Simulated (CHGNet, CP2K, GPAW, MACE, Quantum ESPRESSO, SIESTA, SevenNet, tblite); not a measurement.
# What went wrong? GPAW on H-capped Ge nanowire along [001] with a Si core (73 atoms)

Program: GPAW 26.7.0, a calculation on a cell of 32 Ge, 13 Si and 28 H, with vacuum.

run.py

```python
import numpy as np
from ase.io import read
from gpaw import GPAW, FermiDirac

atoms = read("structure.xyz")
atoms.calc = GPAW(
    mode="lcao",
    basis="tzp",
    h=0.2,
    xc="PBE",
    kpts={"size": (1, 1, 1), "gamma": True},
    occupations=FermiDirac(0.05),
    maxiter=60,
    symmetry={"point_group": False},
    txt="gpaw.txt",
)
energy = atoms.get_potential_energy(force_consistent=True)
forces = atoms.get_forces()
print(f"energy {energy:.6f} eV")
print("forces (eV/A)")
for i, (a, f) in enumerate(zip(atoms, forces)):
    print(f"{i:4d} {a.symbol:2s} {f[0]:10.5f} {f[1]:10.5f} {f[2]:10.5f}")
print(f"Fermi level {atoms.calc.get_fermi_level():.4f} eV")
for k in range(len(atoms.calc.get_ibz_k_points())):
    for s in range(atoms.calc.get_number_of_spins()):
        e = atoms.calc.get_eigenvalues(kpt=k, spin=s)
        n = np.searchsorted(e, atoms.calc.get_fermi_level())
        print(f"k {k} spin {s} levels about the Fermi level:", np.round(e[max(n - 6, 0):n], 4).tolist(), "|", np.round(e[n:n + 6], 4).tolist())
```

structure.xyz

```xyz
73
Lattice="26.50091 0.00000 0.00000 0.00000 26.50091 0.00000 0.00000 0.00000 5.65800" Properties=species:S:1:pos:R:3 pbc="T T T"
Ge 9.23159 7.30869 2.86538
Ge 7.28351 9.09061 5.65591
Ge 9.17011 9.18257 1.42316
Ge 9.27505 11.16589 2.81463
Ge 7.34208 11.24646 4.16910
Ge 7.24614 13.26609 5.60493
Si 9.25942 13.31247 1.31696
Ge 9.24802 15.26558 2.81819
Ge 7.15922 15.31647 4.20474
Ge 7.28749 17.19856 5.61443
[... 59 atom lines left out ...]
H 20.53741 13.24515 0.85492
H 20.52628 15.23034 3.36142
H 20.46851 17.25342 0.84378
H 19.21952 18.48306 4.73631
```

The run is started by

```sh
$ OMP_NUM_THREADS=1 python run.py > output.txt
```

The program printed:

```text
FileNotFoundError: Could not find required basis set file "Ge.tzp.basis".
You need to set the GPAW_SETUP_PATH environment variable to point to
the directories where PAW dataset and basis files are stored.  See
for details.
```

gpaw.txt:

```text
Input parameters:
  mode=LCAO(),
  basis={'default': 'tzp'},
  h=0.2,
  kpts=MonkhorstPack(size=(1, 1, 1), gamma=True),
  maxiter=60,
  occupations=Occupations(name='fermi-dirac', width=0.05, fixmagmom=False),
  symmetry=Symmetry(point_group=False),
  xc=XC(name='PBE')
timing:  # [seconds]
```

Wall time 1.4 s (1 thread of Arm Neoverse V1, shared host); peak memory 0.1 GiB.

Banners, paths, timers and routine set-up lines are dropped from the logs unmarked, and long logs keep their key lines alone; longer cuts are marked.

Q: Find the fault and mend it.

A basis that isn't there: basis tzp. The sound run has basis dzp.

The program stopped at the start.

[Also dropped from logs without a mark: logging warnings of Python, and SIESTA's first energy breakdown and zero terms.]

[Logs are printed without paths, hosts, clocks, repeated set-up lines and the standing remarks that a program may print on its own settings, such as how far it seeks lower states.]

[Hosts, paths, dates, database ids (printed as entryN), source tags and the programs' standing remarks are cut or masked in the printed files.]

[This study's Quantum ESPRESSO runs used version 7.5.]
